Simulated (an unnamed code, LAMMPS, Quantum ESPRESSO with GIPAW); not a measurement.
# A simulated 11B 3Q-MAS spectrum of Si13B4O32

The model is an amorphous boron-doped silica of 49 atoms, Si13B4O32, relaxed by DFT; shifts by GIPAW (PBE, against BF3·OEt2), field gradients by PAW. The triple-quantum MAS spectrum is simulated at 11.7 T (159.9 MHz, spin 3/2), sheared, with both axes in ppm so that δ_F1 = δ_iso − (10/17) δ_QIS and the centre of gravity δ_F2 = δ_iso + δ_QIS.

| ridge | atoms | δ_F1 (ppm) | δ_F2 (ppm) |
| --- | --- | --- | --- |
| 1 | 1 | 13.71 | 4.63 |
| 2 | 1 | 11.85 | 3.62 |
| 3 | 1 | 11.73 | 3.60 |
| 4 | 1 | 9.64 | 1.57 |

Q: What are the isotropic shift and the quadrupolar product behind each ridge?

δ_iso = (17 δ_F1 + 10 δ_F2) / 27 and δ_QIS = (17/27)(δ_F2 − δ_F1) = −25000 (P_Q/ν0)² ppm, with P_Q = |C_Q| (1 + η²/3)^½.

| ridge | δ_iso (ppm) | P_Q (MHz) | surroundings in the model | mean bond (Å) | bridge angle (°) |
| --- | --- | --- | --- | --- | --- |
| 1 | 10.3 | 2.42 | B[3] | 1.371 | 144 |
| 2 | 8.8 | 2.30 | B[3] | 1.371 | 147 |
| 3 | 8.7 | 2.29 | B[3] | 1.372 | 149 |
| 4 | 6.7 | 2.28 | B[3] | 1.367 | 156 |

The last columns come from the model and can't be read from the spectrum alone. The shares of structural units belong to this one small cell, cooled at 20 K/ps, and are not those of a real glass; strain and the lack of motion tend to raise C_Q of tetrahedral and modifier sites. The response used a single k-point, (¼, ¼, ¼). In tests on three oxide cells of about 25 atoms that left errors of 1 to 3.5 ppm on Si and Al, under 1 ppm on B, Li and H and 5 to 12 ppm on O (r.m.s., against a shifted 2×2×2 mesh); other nuclei were not tested. Spans missed by up to 10 ppm on Si and Al and by tens of ppm on O, so none are given for anions. The reference line of 11B has a scatter of 0.19 ppm.

Wall times in the study that this comes from, which may hold more runs than are used here (PBE, Si13B4O32, 49 atoms), on shared hosts:

| program | run | k-mesh | cutoff | hardware | wall time |
| --- | --- | --- | --- | --- | --- |
| unnamed code | SCF and fields at the nuclei | 2×2×2 | 420 eV | 4 threads of Arm Neoverse V1 | 36 s |

Each time is that of one step. Some steps read the files of earlier runs, which need not all be listed here.

[Hosts, paths, dates, database ids (printed as entryN), source tags and the programs' standing remarks are cut or masked in the printed files.]

[Where a shifted k mesh is named, it is that of the shielding runs; field gradients and relaxations by the unnamed code can have run on the unshifted mesh.]

[This study's Quantum ESPRESSO runs used a patched development version (8.0dev).]
